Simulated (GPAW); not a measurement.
# Does Zn15CrTe16 (ZnTe32 Cr1) carry moments in GPAW?

Wanted: the moments of Zn15CrTe16 (ZnTe32 Cr1) and the energy gained by spin polarisation.

Program: GPAW 26.7.0. Level of theory: PBE; plane waves with GPAW's PAW setups, scalar-relativistic. Results are calculated unless marked as measured.

### Step 1. The starting structure

Symmetry: P-42m, No. 111, tetragonal system. Conventional cell: a = 12.208 Å, b = 12.208 Å, c = 6.104 Å, α = 90.00°, β = 90.00°, γ = 90.00°. Nearest to Cr lie 4 Te at 2.64 Å. Nearest to Te lie 3 Zn at 2.64 Å and 1 Cr at 2.64 Å. Nearest to Zn lie 4 Te at 2.64 Å. Nearest to Te lie 4 Zn at 2.64 Å. Te has 4 Zn at 2.64 Å nearest. substitutional dopants on the host's lattice, its constants typed without a cited source, atoms not relaxed. Farther neighbours and most contacts between anions are not listed.

The cell is a made-up one and need not be a known phase.

### Step 2. Start 1: ferro +

Parallel moments need no larger cell; this start tests for a ferromagnetic state only.

order1.py reads:

```python
import json
import numpy as np
from ase import Atoms
from ase.parallel import paropen, parprint
from gpaw import GPAW

atoms = Atoms(['Cr', 'Te', 'Zn', 'Te', 'Zn', 'Te', 'Zn', 'Te', 'Zn', 'Te', 'Zn', 'Te', 'Zn', 'Te', 'Zn', 'Te', 'Zn', 'Te', 'Zn', 'Te', 'Zn', 'Te', 'Zn', 'Te', 'Zn', 'Te', 'Zn', 'Te', 'Zn', 'Te', 'Zn', 'Te'],
    cell=[[12.208, 0.0, 0.0],
         [0.0, 12.208, 0.0],
         [0.0, 0.0, 6.104]],
    scaled_positions=[[0.0, 0.0, 0.0],
         [0.125, 0.125, 0.25],
         [0.0, 0.25, 0.5],
         [0.125, 0.375, 0.75],
         [0.25, 0.0, 0.5],
         [0.375, 0.125, 0.75],
         [0.25, 0.25, 0.0],
         [0.375, 0.375, 0.25],
         [0.0, 0.5, 0.0],
         [0.125, 0.625, 0.25],
         [0.0, 0.75, 0.5],
         [0.125, 0.875, 0.75],
         [0.25, 0.5, 0.5],
         [0.375, 0.625, 0.75],
         [0.25, 0.75, 0.0],
         [0.375, 0.875, 0.25],
         [0.5, 0.0, 0.0],
         [0.625, 0.125, 0.25],
         [0.5, 0.25, 0.5],
         [0.625, 0.375, 0.75],
         [0.75, 0.0, 0.5],
         [0.875, 0.125, 0.75],
         [0.75, 0.25, 0.0],
         [0.875, 0.375, 0.25],
         [0.5, 0.5, 0.0],
         [0.625, 0.625, 0.25],
         [0.5, 0.75, 0.5],
         [0.625, 0.875, 0.75],
         [0.75, 0.5, 0.5],
         [0.875, 0.625, 0.75],
         [0.75, 0.75, 0.0],
         [0.875, 0.875, 0.25]],
    pbc=True,
    magmoms=[3.0, 0.0, 0.0, 0.0, 0.0, 0.0, 0.0, 0.0, 0.0, 0.0, 0.0, 0.0, 0.0, 0.0, 0.0, 0.0, 0.0, 0.0, 0.0, 0.0, 0.0, 0.0, 0.0, 0.0, 0.0, 0.0, 0.0, 0.0, 0.0, 0.0, 0.0, 0.0])
atoms.calc = GPAW(mode={'name': 'pw', 'ecut': 450},
    xc='PBE',
    kpts={'size': (3, 3, 5), 'gamma': True},
    occupations={'name': 'fermi-dirac', 'width': 0.05},
    convergence={'density': 1e-05, 'energy': 1e-05},
    maxiter=200,
    mixer={'name': 'pulay', 'beta': 0.05, 'nmaxold': 6, 'weight': 50},
    symmetry={'tolerance': 1e-4},
    txt='order1.txt')
e = atoms.get_potential_energy(force_consistent=True)
res = {'free_energy': e, 'energy_sigma0': atoms.get_potential_energy(), 'fermi_energy': atoms.calc.get_fermi_level()}
res['moments'] = atoms.get_magnetic_moments().tolist()
res['total'] = atoms.get_magnetic_moment()
parprint('site moments (muB):', np.round(res['moments'], 3))
parprint(f"total moment: {res['total']:.3f} muB")
parprint(f'free energy: {e:.6f} eV')
atoms.calc.write('order1.gpw')
with paropen('results.json', 'w') as f:
    json.dump(res, f)
```

Launch:

```sh
OMP_NUM_THREADS=1 mpirun -n 4 gpaw python order1.py > order1.log
```

Numbers of over 12 decimals in the logs are rounded to 6 here.

Log:

```text
site moments (muB): [ 3.331e+00 -3.200e-02  1.400e-02 -1.000e-03  1.400e-02 -1.000e-03
  7.000e-03 -3.000e-03  2.000e-03 -1.000e-03  1.400e-02 -3.200e-02
  0.000e+00 -3.000e-03  7.000e-03 -1.000e-03  2.000e-03 -1.000e-03
  0.000e+00 -3.000e-03  1.400e-02 -3.200e-02  7.000e-03 -1.000e-03
  1.000e-03 -3.000e-03  0.000e+00 -1.000e-03  0.000e+00 -1.000e-03
  7.000e-03 -3.200e-02]
total moment: 4.000 muB
free energy: -91.710280 eV

--- order1.txt ---
Input parameters:
  mode=PW(ecut=450),
  convergence={'density': 1e-05, 'energy': 1e-05},
  kpts=MonkhorstPack(size=(3, 3, 5), gamma=True),
  maxiter=200,
  mixer=Pulay(name='pulay', nmaxold=6, beta=0.05, weight=50, sigma=0.015, g_ss=None),
  occupations=Occupations(name='fermi-dirac', width=0.05),
  symmetry=Symmetry(tolerance=0.0001),
  xc=XC(name='PBE')

Diagonalizing LCAO Hamiltonian
Converting LCAO to pw mode
        .-----------------------------.
       /|                             |
      / |                             |
     /  |  Te             Te          |
    /   |        Te             Te    |
   /  Zn|            Zn               |
  /    Te         Te  Te         Te   |
 *      .---Zn-------------Zn---------.
 |     / Te  Te         Te  Te       /
 | Zn /       Zn  Zn         Zn     /
 |   Zn  Zn    Te  Zn   Zn    Te   /
 |  / Te             Te           /
 | /      Zn             Zn      /
 |/                             /
 Cr-------------Zn-------------*

Atoms  # Å, Bohr magnetons
|    | symbol |         x |         y |        z |    initial magnetic moments |
|----|--------|-----------|-----------|----------|-----------------------------|
|  0 |     Cr |  0.000000 |  0.000000 | 0.000000 | ( 0.0000,  0.0000,  3.0000) |
|  1 |     Te |  1.526000 |  1.526000 | 1.526000 | ( 0.0000,  0.0000,  0.0000) |
|  2 |     Zn |  0.000000 |  3.052000 | 3.052000 | ( 0.0000,  0.0000,  0.0000) |
|  3 |     Te |  1.526000 |  4.578000 | 4.578000 | ( 0.0000,  0.0000,  0.0000) |
|  4 |     Zn |  3.052000 |  0.000000 | 3.052000 | ( 0.0000,  0.0000,  0.0000) |
|  5 |     Te |  4.578000 |  1.526000 | 4.578000 | ( 0.0000,  0.0000,  0.0000) |
|  6 |     Zn |  3.052000 |  3.052000 | 0.000000 | ( 0.0000,  0.0000,  0.0000) |
|  7 |     Te |  4.578000 |  4.578000 | 1.526000 | ( 0.0000,  0.0000,  0.0000) |
|  8 |     Zn |  0.000000 |  6.104000 | 0.000000 | ( 0.0000,  0.0000,  0.0000) |
|  9 |     Te |  1.526000 |  7.630000 | 1.526000 | ( 0.0000,  0.0000,  0.0000) |
| 10 |     Zn |  0.000000 |  9.156000 | 3.052000 | ( 0.0000,  0.0000,  0.0000) |
| 11 |     Te |  1.526000 | 10.682000 | 4.578000 | ( 0.0000,  0.0000,  0.0000) |
| 12 |     Zn |  3.052000 |  6.104000 | 3.052000 | ( 0.0000,  0.0000,  0.0000) |
| 13 |     Te |  4.578000 |  7.630000 | 4.578000 | ( 0.0000,  0.0000,  0.0000) |
| 14 |     Zn |  3.052000 |  9.156000 | 0.000000 | ( 0.0000,  0.0000,  0.0000) |
| 15 |     Te |  4.578000 | 10.682000 | 1.526000 | ( 0.0000,  0.0000,  0.0000) |
| 16 |     Zn |  6.104000 |  0.000000 | 0.000000 | ( 0.0000,  0.0000,  0.0000) |
| 17 |     Te |  7.630000 |  1.526000 | 1.526000 | ( 0.0000,  0.0000,  0.0000) |
| 18 |     Zn |  6.104000 |  3.052000 | 3.052000 | ( 0.0000,  0.0000,  0.0000) |
| 19 |     Te |  7.630000 |  4.578000 | 4.578000 | ( 0.0000,  0.0000,  0.0000) |
| 20 |     Zn |  9.156000 |  0.000000 | 3.052000 | ( 0.0000,  0.0000,  0.0000) |
| 21 |     Te | 10.682000 |  1.526000 | 4.578000 | ( 0.0000,  0.0000,  0.0000) |
| 22 |     Zn |  9.156000 |  3.052000 | 0.000000 | ( 0.0000,  0.0000,  0.0000) |
| 23 |     Te | 10.682000 |  4.578000 | 1.526000 | ( 0.0000,  0.0000,  0.0000) |
| 24 |     Zn |  6.104000 |  6.104000 | 0.000000 | ( 0.0000,  0.0000,  0.0000) |
| 25 |     Te |  7.630000 |  7.630000 | 1.526000 | ( 0.0000,  0.0000,  0.0000) |
| 26 |     Zn |  6.104000 |  9.156000 | 3.052000 | ( 0.0000,  0.0000,  0.0000) |
| 27 |     Te |  7.630000 | 10.682000 | 4.578000 | ( 0.0000,  0.0000,  0.0000) |
| 28 |     Zn |  9.156000 |  6.104000 | 3.052000 | ( 0.0000,  0.0000,  0.0000) |
| 29 |     Te | 10.682000 |  7.630000 | 4.578000 | ( 0.0000,  0.0000,  0.0000) |
| 30 |     Zn |  9.156000 |  9.156000 | 0.000000 | ( 0.0000,  0.0000,  0.0000) |
| 31 |     Te | 10.682000 | 10.682000 | 1.526000 | ( 0.0000,  0.0000,  0.0000) |

Unit cell  # Å
| periodic |         x |         y |        z |   lengths |    angles |
|----------|-----------|-----------|----------|-----------|-----------|
|      yes | 12.208000 |  0.000000 | 0.000000 | 12.208000 | 90.000000 |
|      yes |  0.000000 | 12.208000 | 0.000000 | 12.208000 | 90.000000 |
|      yes |  0.000000 |  0.000000 | 6.104000 |  6.104000 | 90.000000 |

Number of symmetries: 8

BZ-sampling:
  Number of BZ points: 45
  Number of IBZ points: 9

  Monkhorst-Pack size: [3, 3, 5]
  Monkhorst-Pack shift: [0, 0, 0]

K-points  # in reciprocal-cell coordinates
|   |                                coordinates |     weight |
|---|--------------------------------------------|------------|
| 0 | (  0.00000000,   0.00000000,   0.00000000) | 0.02222222 |
| 1 | (  0.00000000,   0.00000000,   0.20000000) | 0.04444444 |
| 2 | (  0.00000000,   0.00000000,   0.40000000) | 0.04444444 |
| 3 | (  0.33333333,   0.00000000,   0.00000000) | 0.08888889 |
| 4 | (  0.33333333,   0.00000000,   0.20000000) | 0.17777778 |
| 5 | (  0.33333333,   0.00000000,   0.40000000) | 0.17777778 |
| 6 | (  0.33333333,   0.33333333,   0.00000000) | 0.08888889 |
| 7 | (  0.33333333,   0.33333333,   0.20000000) | 0.17777778 |
| 8 | (  0.33333333,   0.33333333,   0.40000000) | 0.17777778 |

Plane wave coefficients: 19760
Cutoff: 450.000000 eV

Spin-components: 2 (collinear spins)
Bands:           175
Projectors:      176
Spin-degeneracy: 1
Datatype:        complex128

Parallelization:
  kpt:    4
  domain: 1
  band:   1

Density:
  Valence electrons: 282.0
  Components: 2
  Grid points: [60 60 30]
  Charge: 0.0  # |e|

Potential:
  Grid points: [60 60 30]

species:
  Cr:
    name:    Chromium
    Z:       24.0
    valence: 6
    core:    18
    charge:  0.0  # [|e|]
    compensation charges:
      type: gauss
      rc: 0.35  # [Å]
      lmax: 2
    cutoffs:
      filter: 2.14  # [Å]
      core: 3.04  # [Å]
    projectors
    | kind |    occ | energy [eV] | rcut [Å] |
    |------|--------|-------------|----------|
    |   4s |  1.000 |      -4.007 |    1.164 |
    |   4p |  0.000 |      -0.989 |    1.217 |
    |   3d |  5.000 |      -2.913 |    1.111 |
    |    s |        |      23.205 |    1.164 |
    |    p |        |      26.223 |    1.217 |
    |    d |        |      24.299 |    1.111 |

    Using partial waves for Cr as LCAO basis

  Te:
    name:    Tellurium
    Z:       52.0
    valence: 6
    core:    46
    charge:  0.0  # [|e|]
    compensation charges:
      type: gauss
      rc: 0.36  # [Å]
      lmax: 2
    cutoffs:
      filter: 2.09  # [Å]
      core: 3.17  # [Å]
    projectors
    | kind |    occ | energy [eV] | rcut [Å] |
    |------|--------|-------------|----------|
    |   5s |  2.000 |     -15.089 |    1.180 |
    |   5p |  4.000 |      -5.955 |    1.196 |
    |    s |        |      12.123 |    1.180 |
    |    p |        |      21.256 |    1.196 |
    |    d |        |       0.000 |    1.238 |

    Using partial waves for Te as LCAO basis

  Zn:
    name:    Zinc
    Z:       30.0
    valence: 12
    core:    18
    charge:  0.0  # [|e|]
    compensation charges:
      type: gauss
      rc: 0.37  # [Å]
      lmax: 2
    cutoffs:
      filter: 2.14  # [Å]
      core: 2.28  # [Å]
    projectors
    | kind |    occ | energy [eV] | rcut [Å] |
    |------|--------|-------------|----------|
    |   4s |  2.000 |      -5.977 |    1.286 |
    |   4p |  0.000 |      -1.117 |    1.270 |
    |   3d | 10.000 |     -10.142 |    1.180 |
    |    s |        |      21.234 |    1.286 |
    |    p |        |      26.095 |    1.270 |
    |    d |        |      17.070 |    1.180 |

    Using partial waves for Zn as LCAO basis

Reference energy: -3718153.212185  # eV

eigensolver:
  PPCG
  Converge bands: occupied
  niter=2

density mixing:
  Pulay-Mixer
  Linear mixing parameters: 0.05
  Old densities: 6
  Fourier metric: weight=50, sigma=0.015

occupation numbers:
  Fermi-Dirac:
    width: 0.0500  # eV

poisson solver:
  ecut: 3600.000000  # eV

xc functional:
  name: PBE with 2 nearest neighbor stencil

convergence criteria:
- Maximum integral of absolute [dens]ity change: 1e-05 electrons / valence electron
- Maximum [total energy] change in last 3 cyles: 1e-05 eV / valence electron
- Maximum integral of absolute [eigenst]ate change: 4e-08 eV^2 / valence electron
maximum number of iterations: 200

SCF iterations
|iter     |      energy | eigst |  dens |  magmom |
|---------|-------------|-------|-------|---------|
|iter:   1|       0s |  -98.807281 | +1.30 |       |  +2.9809|
|iter:   2|      42s |  -92.580043 | +0.46 | -1.16 |  +2.9120|
|iter:   3|      84s |  -92.354229 | -0.39 | -1.29 |  +2.9643|
|iter:   4|     126s |  -91.429383 | -0.55 | -1.32 |  +3.3081|
|iter:   5|     169s |  -91.493558 | -1.13 | -1.51 |  +3.4053|
|iter:   6|     210s |  -91.664997 | -1.14 | -1.57 |  +3.6854|
|iter:   7|     252s |  -91.642383 | -1.65 | -1.82 |  +3.7796|
|iter:   8|     294s |  -91.654962 | -1.86 | -1.96 |  +3.8661|
|iter:   9|     337s |  -91.668747 | -2.08 | -2.12 |  +3.9416|
|iter:  10|     379s |  -91.680189 | -2.28 | -2.39 |  +3.9870|
[... 15 iterations left out ...]
|iter:  26|    1041s |  -91.677684c| -5.60 | -4.41 |  +3.9998|
|iter:  27|    1082s |  -91.677685c| -5.81 | -4.72 |  +3.9998|
|iter:  28|    1123s |  -91.677687c| -5.98 | -4.87 |  +4.0000|
|iter:  29|    1163s |  -91.677686c| -6.15 | -4.98 |  +4.0000|
|iter:  30|    1204s |  -91.677686c| -6.29 | -5.03c|  +4.0000|
|iter:  31|    1245s |  -91.677687c| -6.44 | -5.17c|  +4.0000|
|iter:  32|    1286s |  -91.677688c| -6.58 | -5.29c|  +4.0000|
|iter:  33|    1323s |  -91.677687c| -6.85 | -5.37c|  +4.0000|
|iter:  34|    1352s |  -91.677687c| -7.34 | -5.39c|  +4.0000|
|iter:  35|    1389s |  -91.677688c| -7.52c| -5.46c|  +4.0000|

Converged in 35 steps
Energy contributions relative to reference atoms: (reference = -3718153.212185)

Energy contributions:
  Kinetic:         200.335742
  Coulomb:        -177.336376
  Zero:              2.457823
  External:          0.000000
  Xc:             -117.102283
  Entropy:          -0.065185
  Spinorbit:         0.000000
  ----------------------------
  Free energy:     -91.710280
  Extrapolated:    -91.677688

dipole moment: (-98.928951, -98.928951, -95.941348)  # |e|*Ang

Total magnetic moment: (0.000000, 0.000000, 3.999995)

Local magnetic moments
|        x |        y |         z |
|----------|----------|-----------|
| 0.000000 | 0.000000 |  3.331489 |  # Cr   0
| 0.000000 | 0.000000 | -0.032497 |  # Te   1
| 0.000000 | 0.000000 |  0.014165 |  # Zn   2
| 0.000000 | 0.000000 | -0.001303 |  # Te   3
| 0.000000 | 0.000000 |  0.014165 |  # Zn   4
| 0.000000 | 0.000000 | -0.001303 |  # Te   5
| 0.000000 | 0.000000 |  0.006979 |  # Zn   6
| 0.000000 | 0.000000 | -0.002546 |  # Te   7
| 0.000000 | 0.000000 |  0.001780 |  # Zn   8
| 0.000000 | 0.000000 | -0.001303 |  # Te   9
| 0.000000 | 0.000000 |  0.014165 |  # Zn  10
| 0.000000 | 0.000000 | -0.032497 |  # Te  11
| 0.000000 | 0.000000 |  0.000335 |  # Zn  12
| 0.000000 | 0.000000 | -0.002546 |  # Te  13
| 0.000000 | 0.000000 |  0.006979 |  # Zn  14
| 0.000000 | 0.000000 | -0.001303 |  # Te  15
[...]
| 0.000000 | 0.000000 |  0.006979 |  # Zn  22
| 0.000000 | 0.000000 | -0.001303 |  # Te  23
| 0.000000 | 0.000000 |  0.001114 |  # Zn  24
| 0.000000 | 0.000000 | -0.002546 |  # Te  25
| 0.000000 | 0.000000 |  0.000335 |  # Zn  26
| 0.000000 | 0.000000 | -0.001303 |  # Te  27
| 0.000000 | 0.000000 |  0.000335 |  # Zn  28
| 0.000000 | 0.000000 | -0.001303 |  # Te  29
| 0.000000 | 0.000000 |  0.006979 |  # Zn  30
| 0.000000 | 0.000000 | -0.032497 |  # Te  31

Fermi level: 4.497
Eigenvalues  # (at kpt = [0.000, 0.000, 0.000])
| band index |      eig [eV] | occ [0-1] |      eig [eV] | occ [0-1] |
|------------|---------------|-----------|---------------|-----------|
|          0 |        -7.715 |     1.000 |        -7.713 |     1.000 |
|        ... |               |           |               |           |
|        132 |         2.778 |     1.000 |         3.021 |     1.000 |
|        133 |         2.944 |     1.000 |         3.037 |     1.000 |
|        134 |         2.944 |     1.000 |         3.037 |     1.000 |
|        135 |         3.084 |     1.000 |         3.082 |     1.000 |
|        136 |         3.429 |     1.000 |         3.888 |     1.000 |
|        137 |         3.582 |     1.000 |         3.896 |     1.000 |
|        138 |         3.606 |     1.000 |         3.896 |     1.000 |
|        139 |         3.650 |     1.000 |         5.388 |     0.000 |
|        140 |         3.650 |     1.000 |         5.804 |     0.000 |
|        141 |         4.609 |     0.098 |         5.848 |     0.000 |
|        142 |         4.662 |     0.036 |         6.212 |     0.000 |
|        143 |         4.662 |     0.036 |         6.251 |     0.000 |
|        144 |         5.351 |     0.000 |         6.251 |     0.000 |
|        145 |         6.386 |     0.000 |         6.419 |     0.000 |
|        146 |         6.392 |     0.000 |         6.554 |     0.000 |
|        147 |         6.413 |     0.000 |         6.648 |     0.000 |
|        ... |               |           |               |           |
|        174 |         9.824 |     0.000 |         9.833 |     0.000 |

No gap
No difference between direct/indirect transitions
```

The job ended after 24 min (4 MPI ranks of Arm Neoverse V2, shared host; peak memory 3.4 GiB).

Spin moment in the augmentation sphere by element, in μB:

| element | atoms | mean | spread (r.m.s.) | least | largest |
| --- | --- | --- | --- | --- | --- |
| Cr | 1 | 3.33 | 0.00 | 3.33 | 3.33 |
| Te | 16 | -0.01 | 0.01 | -0.03 | 0.00 |
| Zn | 15 | 0.01 | 0.01 | 0.00 | 0.01 |

The atoms farthest from the mean of their element:

| atom | x, y, z (Å) | spin moment in the augmentation sphere (μB) |
| --- | --- | --- |
| Te32 | 10.68, 10.68, 1.53 | -0.03 |
| Te2 | 1.53, 1.53, 1.53 | -0.03 |
| Te22 | 10.68, 1.53, 4.58 | -0.03 |
| Te12 | 1.53, 10.68, 4.58 | -0.03 |
| Zn3 | 0.00, 3.05, 3.05 | 0.01 |
| Zn5 | 3.05, 0.00, 3.05 | 0.01 |
| Zn21 | 9.16, 0.00, 3.05 | 0.01 |
| Zn11 | 0.00, 9.16, 3.05 | 0.01 |

Numbers from this step:

| Quantity | Value |
| --- | --- |
| magnetization | 4.000 μB |
| final state | ferromagnetic |

After 35 cycles the largest moment stands at 3.33 μB.

[end of part 1 of 2]

[Logs and program files are shortened in this print: banners, set-up blocks, solver, clock and traceback lines can be left out without a mark of their own.]

[Logs are printed without paths, hosts, clocks, repeated set-up lines and the standing remarks that a program may print on its own settings, such as how far it seeks lower states.]

[Hosts, paths, dates, database ids (printed as entryN), source tags and the programs' standing remarks are cut or masked in the printed files.]

[Where a cell is said to come from a database of computed structures, the database is the Materials Project.]
